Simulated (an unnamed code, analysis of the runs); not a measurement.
# Scatterers in a linear C chain, part 3 of 4

Which defect blocks the current most, and in which spin?

unnamed code; DFT RPBE, plane waves, PAW; relaxation of a chain's period (the session's first sound run).

So far, transmission at the energy nearest the Fermi level, one spin: step 5 (transmission, defect one C replaced by Al) 0.468.

## 6. Landauer integrals

This step: Landauer integrals over the computed T(E), interpolated linearly between its energies (analysis of the runs above).

Conductance and thermopower are moments of T(E) over the thermal window; sliding the window along E stands for a gate that leaves T(E) rigid.

This step gave:

* conductance at 300 K, interpolated from T(E): 0.4702 G₀
* thermopower at 300 K: -6.699 μV/K
* Lorenz number over L0: 0.9996

T(E) held rigid; rough near sharp steps of T(E). Table of conductance at 300 K by shift of the leads' level:

```csv
shift of the leads' level (eV),conductance at 300 K (G₀)
-1.6,0.131
-1.4,0.146
-1.2,0.165
-1.0,0.190
-0.8,0.224
-0.6,0.267
-0.4,0.322
-0.2,0.390
0.0,0.470
0.2,0.561
0.4,0.660
0.6,0.763
0.8,0.868
1.0,0.973
1.2,1.08
1.4,1.18
1.6,1.29
```

T(E) held rigid; rough near sharp steps of T(E). Table of thermopower at 300 K by shift of the leads' level:

```csv
shift of the leads' level (eV),thermopower at 300 K (μV/K)
-1.65,-3.41
-1.55,-3.69
-1.40,-4.17
-1.30,-4.53
-1.20,-4.90
-1.10,-5.26
-0.95,-5.79
-0.85,-6.11
-0.75,-6.39
-0.65,-6.63
-0.50,-6.88
-0.40,-6.97
-0.30,-7.00
-0.15,-6.92
-0.05,-6.79
0.05,-6.60
0.15,-6.37
0.30,-5.95
0.40,-5.64
0.50,-5.32
0.65,-4.86
0.75,-4.56
0.85,-4.29
0.95,-4.04
1.10,-3.72
1.20,-3.54
1.30,-3.39
1.40,-3.25
1.55,-3.07
1.65,-2.96
```

The two levels move by half the bias each and T(E) is held rigid. Table of current from the zero-bias T(E) by bias:

```csv
bias (V),current from the zero-bias T(E) (μA)
0.000,0
0.100,3.64
0.200,7.29
0.300,11.0
0.400,14.6
0.500,18.3
0.600,22.0
0.700,25.8
0.800,29.6
0.900,33.4
1.000,37.3
1.100,41.2
1.200,45.2
1.300,49.2
1.400,53.3
1.500,57.4
1.600,61.6
1.700,65.9
1.800,70.2
1.900,74.6
2.000,79.1
```

By hand, Mott's formula: S = −(π²k²T/3e) d ln T/dE, and π²k²T/3e = 7.33 μV/K × eV at 300 K. The computed T is 0.438 at -0.075 eV and 0.498 at +0.065 eV, so d ln T/dE ≈ 0.917 per eV and S ≈ -6.72 μV/K, against -6.70 from the integrals.

The thermopower is -6.70 μV/K. The Lorenz ratio is 1.00, where the Wiedemann-Franz law gives 1. Moving the level by up to 0.1 eV either way gives -6.9 to -6.5 μV/K.

## 7. Relaxation of the scattering region, defect one C replaced by Cd

This step: DFT RPBE, plane waves, PAW; relaxation of a junction in a chain, ends held (unnamed code).

System of this step: linear C chain, one C replaced by Cd. The cell holds 16 atoms: 15 C and 1 Cd. Its edges and angles: a = 7.500 Å, b = 7.500 Å, c = 21.812 Å, α = 90.0°, β = 90.0°, γ = 90.0°. Regions: held atoms, 7 atoms (7 C); free atoms, 9 atoms (8 C and 1 Cd). Vacuum lies along a and b. The structure's axis is c.

9 atoms at the defect are free to relax, while 7 stay where the perfect chain has them, so that the ends still repeat as a lead.

File input.yaml:

```yaml
crystal:
  lattice:
    - [7.5, 0.0, 0.0]
    - [0.0, 7.5, 0.0]
    - [0.0, 0.0, 21.8116434934]
  atoms:
    - { symbol: C, position: [0.5, 0.5, 0.0] }
    - { symbol: C, position: [0.5, 0.5, 0.058992699] }
    - { symbol: C, position: [0.5, 0.5, 0.117985398] }
    - { symbol: C, position: [0.5, 0.5, 0.176978097] }
    - { symbol: C, position: [0.5, 0.5, 0.235970796] }
    - { symbol: C, position: [0.5, 0.5, 0.294963495] }
    - { symbol: C, position: [0.5, 0.5, 0.353956194] }
    - { symbol: C, position: [0.5, 0.5, 0.412948893] }
    - { symbol: Cd, position: [0.5, 0.5, 0.5] }
    - { symbol: C, position: [0.5, 0.5, 0.587051107] }
    - { symbol: C, position: [0.5, 0.5, 0.646043806] }
    - { symbol: C, position: [0.5, 0.5, 0.705036505] }
    - { symbol: C, position: [0.5, 0.5, 0.764029204] }
    - { symbol: C, position: [0.5, 0.5, 0.823021903] }
    - { symbol: C, position: [0.5, 0.5, 0.882014602] }
    - { symbol: C, position: [0.5, 0.5, 0.941007301] }
kpoints:
  mp_grid: { grid: [1, 1, 3] }
scf:
  occupations: { method: fermi_dirac, width: 0.05 }
hamiltonian:
  xc: rpbe
relax:
  constraints: [{ sites: [0, 1, 2, 3, 13, 14, 15] }]
  f_tol: 0.03
  max_steps: 40
```

Command:

```sh
> dft run input.yaml --threads 4 --pin off --max-ram 8192MiB --backend cpu --events-out ev --progress --plain --runs-dir out
```

Numbers of over 12 decimals in the logs are rounded to 6 here.

What it wrote:

```text
[...]
Crystal: 16 atoms, lattice volume = 1226.905 Å³
Basis set: ecut = 420 eV, 23985 PW (Γ), exchange–correlation on 108×108×300 points (8 copies of the dense FFT grid, shifted against one another)
Bands: 56, of which v1, the nominal top of the filled ones, is band 40 counted from 1 (39 counted from 0)
Symmetry: 16 space group operations
[...]
k-points: 2 of 3
[...]
SCF iter   1: F=—  HF=-12030.489573 eV  |F-HF|=—  |Δ(HF+E_count)|=         —  Δρ=3.02e-3  dr2=1.93e-1  ethr=1.77e-3  ⟨swp⟩=10.0  Hψ=553  notcnv=0  defer=9
[...]
SCF iter   8: F=-12030.461341 eV  HF=-12030.461342 eV  |F-HF|=8.60e-7  |Δ(HF+E_count)|=   1.17e-5  Δρ=1.84e-5  dr2=5.59e-6  ethr=2.81e-8  ⟨swp⟩=4.0  Hψ=339  notcnv=0
SCF 1 converged in 8 iterations: F = -12030.461341 eV  dr2 = 5.59e-6
[...]
relax step   1: F+E_penalty+E_count = -12030.46134147 eV  Δ(F+E_penalty+E_count) = +0.000e0 eV  max|allowed force component| = 4.343e0 eV/Å  Δτ_max = 0.0000 Å  (8 SCF iters, dr2 threshold 2.25e-5 eV, accepted)
[...]
SCF iter   7: F=-12030.767992 eV  HF=-12030.768026 eV  |F-HF|=3.39e-5  |Δ(HF+E_count)|=   5.90e-6  Δρ=4.67e-5  dr2=5.51e-5  ethr=1.25e-7  ⟨swp⟩=3.0  Hψ=381  notcnv=0
SCF 2 converged in 7 iterations: F = -12030.767992 eV  dr2 = 5.51e-5
relax step   2: F+E_penalty+E_count = -12030.76799213 eV  Δ(F+E_penalty+E_count) = -3.067e-1 eV  max|allowed force component| = 1.473e0 eV/Å  Δτ_max = 0.0495 Å  (7 SCF iters, dr2 threshold 1.00e-4 eV, accepted)
SCF iter   1: F=—  HF=-12030.817435 eV  |F-HF|=—  |Δ(HF+E_count)|=         —  Δρ=1.78e-3  dr2=4.04e-2  ethr=1.71e-4  ⟨swp⟩=5.0  Hψ=319  notcnv=0  defer=17
[...]
SCF iter   7: F=-12030.802290 eV  HF=-12030.802302 eV  |F-HF|=1.20e-5  |Δ(HF+E_count)|=   9.77e-6  Δρ=2.44e-5  dr2=1.85e-5  ethr=1.25e-7  ⟨swp⟩=3.0  Hψ=345  notcnv=0
SCF 3 converged in 7 iterations: F = -12030.802290 eV  dr2 = 1.85e-5
relax step   3: F+E_penalty+E_count = -12030.80229030 eV  Δ(F+E_penalty+E_count) = -3.430e-2 eV  max|allowed force component| = 1.384e-1 eV/Å  Δτ_max = 0.0131 Å  (7 SCF iters, dr2 threshold 1.00e-4 eV, accepted)
[...]
relax step   4: F+E_penalty+E_count = -12030.80265299 eV  Δ(F+E_penalty+E_count) = -3.627e-4 eV  max|allowed force component| = 9.466e-3 eV/Å  Δτ_max = 0.0015 Å  (5 SCF iters, dr2 threshold 1.20e-6 eV, accepted)
[...]
SCF iter   5: F=-12030.802654 eV  HF=-12030.802654 eV  |F-HF|=5.26e-9  |Δ(HF+E_count)|=   6.95e-9  Δρ=9.44e-7  dr2=1.22e-8  ethr=1.25e-10  ⟨swp⟩=4.0  Hψ=334  notcnv=0
SCF 5 converged in 5 iterations: F = -12030.802654 eV  dr2 = 1.22e-8
relax step   5: F+E_penalty+E_count = -12030.80265366 eV  Δ(F+E_penalty+E_count) = -6.743e-7 eV  max|allowed force component| = 9.480e-3 eV/Å  Δτ_max = 0.0000 Å  (5 SCF iters, accepted)
SCF converged after 5 iterations
Free energy (F): -12030.802654 eV
[...]
Internal energy: -12030.708920 eV  (E = F + TS)
E sigma→0 (E₀):  -12030.755787 eV
Entropy (-TS):   -0.093734 eV (-5.858 meV/atom)
Fermi energy:    -3.335277 eV
[...]
--- Forces (eV/Å), atoms counted from 1 ---
  atom   1  C      0.00000000    -0.00000000     0.00000000
  atom   2  C      0.00000000     0.00000000    -0.55888753
  atom   3  C      0.00000000     0.00000000     1.19943146
  atom   4  C     -0.00000000     0.00000000    -1.96099150
  atom   5  C      0.00000000     0.00000000     0.00194907
  atom   6  C      0.00000000     0.00000000     0.00308768
  atom   7  C      0.00000000     0.00000000     0.00513190
  atom   8  C      0.00000000     0.00000000    -0.00948020
  atom   9  Cd     0.00000000    -0.00000000     0.00000000
  atom  10  C      0.00000000     0.00000000     0.00948020
  atom  11  C      0.00000000     0.00000000    -0.00513190
  atom  12  C      0.00000000     0.00000000    -0.00308768
  atom  13  C      0.00000000     0.00000000    -0.00194907
  atom  14  C      0.00000000     0.00000000     1.96099150
  atom  15  C      0.00000000     0.00000000    -1.19943146
  atom  16  C      0.00000000     0.00000000     0.55888753
  max |Σ_I F_I| component: 2.34e-28 eV/Å
--- Relaxed structure (5 steps of the walk, 5 accepted, 0 SCFs on fresh bases) ---
  F+E_penalty+E_count = -12030.80265366 eV   max|allowed force component| = 9.480e-3 eV/Å
  atoms:
    - { symbol: C, position: [0.5, 0.5, 0.0] }
    - { symbol: C, position: [0.5, 0.5, 0.058993] }
    - { symbol: C, position: [0.5, 0.5, 0.117985] }
    - { symbol: C, position: [0.5, 0.5, 0.176978] }
    - { symbol: C, position: [0.5, 0.5, 0.236054] }
    - { symbol: C, position: [0.5, 0.5, 0.293300] }
    - { symbol: C, position: [0.5, 0.5, 0.353373] }
    - { symbol: C, position: [0.5, 0.5, 0.410148] }
    - { symbol: Cd, position: [0.5, 0.5, 0.500000] }
    - { symbol: C, position: [0.5, 0.5, 0.589852] }
    - { symbol: C, position: [0.5, 0.5, 0.646627] }
    - { symbol: C, position: [0.5, 0.5, 0.706700] }
    - { symbol: C, position: [0.5, 0.5, 0.763946] }
    - { symbol: C, position: [0.5, 0.5, 0.823022] }
    - { symbol: C, position: [0.5, 0.5, 0.882015] }
    - { symbol: C, position: [0.5, 0.5, 0.941007] }
```

Run time: 13 s. Hardware: 4 threads of Arm Neoverse V1, shared host; peak memory 1.2 GiB.

Relaxation path:

```csv
step,energy less that of the first step (eV),largest force component (eV/Å)
1,0.0000,4.3430
2,-0.3067,1.4730
3,-0.3409,0.1384
4,-0.3413,0.0095
5,-0.3413,0.0095
```

Forces are held to the 16 operations that the run works with; a distortion that breaks them can't arise in this run.

The atoms that moved most (Å):

```csv
atom,dx,dy,dz,length
C8,0.000,0.000,-0.061,0.061
C10,0.000,0.000,0.061,0.061
C6,0.000,0.000,-0.036,0.036
C12,0.000,0.000,0.036,0.036
C7,0.000,0.000,-0.013,0.013
C11,0.000,0.000,0.013,0.013
```

Numbers from this step:

```
energy at zero smearing : -12030.7558 eV
```

The largest force component on a free atom ends at 0.009 eV/Å, under the limit of 0.03. Cd ends nearest to C at 1.96 Å and C at 1.96 Å.

## 8. Transmission between the leads, defect one C replaced by Cd

This step: DFT RPBE, plane waves, PAW; transmission of a junction in a chain (unnamed code).

The transmission is computed for this geometry in the same way.

File input.yaml:

```yaml
crystal:
  lattice:
    - [7.5, 0.0, 0.0]
    - [0.0, 7.5, 0.0]
    - [0.0, 0.0, 21.8116434934]
  atoms:
    - { symbol: C, position: [0.5, 0.5, 0.0] }
    - { symbol: C, position: [0.5, 0.5, 0.058992699] }
    - { symbol: C, position: [0.5, 0.5, 0.117985398] }
    - { symbol: C, position: [0.5, 0.5, 0.176978097] }
    - { symbol: C, position: [0.5, 0.5, 0.2360542624] }
    - { symbol: C, position: [0.5, 0.5, 0.2932997054] }
    - { symbol: C, position: [0.5, 0.5, 0.3533732169] }
    - { symbol: C, position: [0.5, 0.5, 0.4101482639] }
    - { symbol: Cd, position: [0.5, 0.5, 0.5] }
    - { symbol: C, position: [0.5, 0.5, 0.5898517361] }
    - { symbol: C, position: [0.5, 0.5, 0.6466267831] }
    - { symbol: C, position: [0.5, 0.5, 0.7067002946] }
    - { symbol: C, position: [0.5, 0.5, 0.7639457376] }
    - { symbol: C, position: [0.5, 0.5, 0.823021903] }
    - { symbol: C, position: [0.5, 0.5, 0.882014602] }
    - { symbol: C, position: [0.5, 0.5, 0.941007301] }
kpoints:
  mp_grid: { grid: [1, 1, 6] }
scf:
  occupations: { method: fermi_dirac, width: 0.05 }
hamiltonian:
  xc: rpbe
output:
  transmission:
    e_range: [-2, 2]
    de: 0.035
    kmesh: [1, 1]
    reduced_basis: true
    leads: [[15, 0]]
  dos: { projected: true, e_range: [-4, 3] }
  write_potential: true
  write_density: true
  volumetric_format: npy
```

What it wrote:

```text
[...]
Crystal: 16 atoms, lattice volume = 1226.905 Å³
Basis set: ecut = 420 eV, 23985 PW (Γ)
Bands: 56, of which v1, the nominal top of the filled ones, is band 40 counted from 1 (39 counted from 0)
Symmetry: 16 space group operations
[...]
k-points: 4 of 6
[...]
SCF iter   1: F=—  HF=-12030.858894 eV  |F-HF|=—  |Δ(HF+E_count)|=         —  Δρ=3.43e-3  dr2=4.04e-1  ethr=1.77e-3  ⟨swp⟩=8.8  Hψ=1088  notcnv=0  defer=20
[...]
SCF iter  13: F=-12030.802365 eV  HF=-12030.802365 eV  |F-HF|=7.73e-9  |Δ(HF+E_count)|=   1.71e-8  Δρ=1.30e-6  dr2=2.94e-8  ethr=1.25e-10  ⟨swp⟩=23.0  Hψ=1396  notcnv=0
SCF 1 converged in 13 iterations: F = -12030.802365 eV  dr2 = 2.94e-8
[...]
transmission: 28 of 168 steps passed
transmission: 56 of 168 steps passed
[...]
transmission: 168 of 168 steps passed
[...]
SCF converged after 13 iterations
Free energy (F): -12030.802365 eV
[...]
Internal energy: -12030.712378 eV  (E = F + TS)
E sigma→0 (E₀):  -12030.757372 eV
Entropy (-TS):   -0.089987 eV (-5.624 meV/atom)
Fermi energy:    -3.321098 eV
[...]
--- Band table (eV) ---
  k-point 0: bands = [... 36 lower, -5.5458, -4.6710, -4.6710, -3.1957, -3.1957, -2.1131, -2.1131, -0.1631, ... 12 higher]
  k-point 1: bands = [... 36 lower, -5.5853, -4.6243, -4.6243, -3.2607, -3.2607, -2.0225, -2.0225, -0.4498, ... 12 higher]
  k-point 2: bands = [... 36 lower, -5.6619, -4.5312, -4.5312, -3.3824, -3.3824, -1.8278, -1.8278, -0.7716, ... 12 higher]
  k-point 3: bands = [... 36 lower, -5.7004, -4.4832, -4.4832, -3.4421, -3.4421, -1.7086, -1.7086, -0.9277, ... 12 higher]
--- Transmission ---
  basis      : 497 plane waves across, 28 finite elements along
  points     : 1, standing for a mesh of 1 x 1
[...]
filled         : 7.7 meV over the level at which it is neutral
    channels       : 2.000000e0 a spin
[...]
junction   : crystal 0 to crystal 0, 0.11 to 20.64 Å
    transmission   : 1.595848e-1 a spin
[...]
conductance    : 2.2032e13 S/m² at 300 K (2.2038e13 on every other energy)
[...]
resistance     : 4.1758e-2 Ω µm² beyond half of each lead's own
```

Run time: 21 s. Hardware: 4 threads; peak memory 1.8 GiB.

Numbers from this step:

| Property | Result |
| --- | --- |
| energy at zero smearing | -12030.7574 eV |
| transmission at the energy nearest the Fermi level, one spin | 0.1596 |
| step of the lead's Hamiltonian | 13.8 meV |
| conductance of the junction | 0.1599 G₀ |

Transmission, one spin against energy, zero at the Fermi level:

```csv
energy (eV),"transmission, one spin"
-2.000,0.131
-1.790,0.129
-1.615,0.128
-1.405,0.127
-1.195,0.127
-0.985,0.129
-0.810,0.132
-0.600,0.136
-0.390,0.142
-0.215,0.149
-0.005,0.160
0.205,0.173
0.415,0.191
0.590,0.210
0.800,0.239
1.010,0.276
1.185,0.316
1.395,0.378
1.605,0.457
1.815,0.560
```

The open channels of the lead, one spin stays at 2 for energy from -2 to 1.99 eV.

Projected DOS an atom over height of the atomic layer and energy from the Fermi level. Layers: C C C C C C C C Cd C C C C C C C (hydrogen named only where alone); broadened by a Gaussian of 0.15 eV, since few k-points sample the long cell.

Ten even steps from '_' (0.00 states/eV) to '@' (1.59 states/eV), each cell a mean:
```
++__==..::--..==__==..--::..==__
::__::__....__::__::__....__::__
________________________________
________________________________
________________________________
__++__++__++__==__==__++__++__++
__++__++__==__==__==__==__++__++
________________________________
________________________________
________________________________
++__==..::--..==__==..--::..==__
++__==..::--..++__++..--::..==__
________________________________
________________________________
__--::__==__::--__--::__==__::--
__++--__++__--++__++--__++__--++
________..____..__..____..______
::____::____::..__..::____::____
**....**::__**++__++**__::**....
::____::..__::::__::::__..::____
__..::..__..::..__..::..__..::..
__++@@==__++@@==__==@@++__==@@++
```
Columns: height of the atomic layer (Å) from 0 to 20.5 (not evenly spaced); rows upwards: energy from the Fermi level (eV) from -3.98 to 1.47.

The conductance is 0.160 G₀, with 2 channels a spin open in the lead. The lead's Hamiltonian steps by 13.8 meV, which the program lets pass, though it counts in the error estimate.

## 9. Conductance and thermopower from T(E)

This step: Landauer integrals over the computed T(E), interpolated linearly between its energies (analysis of the runs above).

This step gave:

```yaml
conductance_at_300_k_interpolated_from_t_e: 0.1600 G₀
thermopower_at_300_k: -2.623 μV/K
lorenz_number_over_l0: 1.001
```

T(E) held rigid; rough near sharp steps of T(E). Conductance at 300 K against shift of the leads' level:

shift of the leads' level (eV), conductance at 300 K (G₀) and a bar from the least value:
```
     -1.6      0.127 
     -1.4      0.127 
     -1.2      0.128 
     -1.0      0.129 
     -0.8      0.132 
     -0.6      0.136 #
     -0.4      0.142 #
     -0.2      0.150 ##
      0.0      0.160 ###
      0.2      0.173 ####
      0.4      0.190 ######
      0.6      0.211 ########
      0.8      0.239 ##########
      1.0      0.275 #############
      1.2      0.321 ##################
      1.4      0.380 #######################
      1.6      0.456 ##############################
```

T(E) held rigid; rough near sharp steps of T(E). Thermopower at 300 K against shift of the leads' level:

shift of the leads' level (eV), thermopower at 300 K (μV/K) and a bar from the least value:
```
     -1.6       0.27 ##############################
     -1.4       0.00 #############################
     -1.2      -0.31 ############################
     -1.0      -0.64 ##########################
     -0.8      -0.98 #########################
     -0.6      -1.34 #######################
     -0.4      -1.74 ######################
     -0.2      -2.16 ####################
      0.0      -2.62 ##################
      0.2      -3.12 ################
      0.4      -3.66 ##############
      0.6      -4.23 ###########
      0.8      -4.81 #########
      1.0      -5.39 ######
      1.2      -5.95 ####
      1.4      -6.46 ##
      1.6      -6.88
```

The two levels move by half the bias each and T(E) is held rigid. The current from the zero-bias T(E) by bias:

```csv
bias (V),current from the zero-bias T(E) (μA)
0.000,0
0.100,1.24
0.200,2.48
0.300,3.72
0.400,4.97
0.500,6.23
0.600,7.49
0.700,8.76
0.800,10.0
0.900,11.3
1.000,12.6
1.100,14.0
1.200,15.3
1.300,16.6
1.400,18.0
1.500,19.4
1.600,20.9
1.700,22.3
1.800,23.8
1.900,25.3
2.000,26.8
```

The thermopower is -2.62 μV/K. The Lorenz ratio is 1.00, where the Wiedemann-Franz law gives 1. Moving the level by up to 0.1 eV either way gives -2.9 to -2.4 μV/K.

(Continued in part 4 of 4.)

[Logs are printed without paths, hosts, clocks, repeated set-up lines and the standing remarks that a program may print on its own settings, such as how far it seeks lower states.]

[Hosts, paths, dates, database ids (printed as entryN), source tags and the programs' standing remarks are cut or masked in the printed files.]
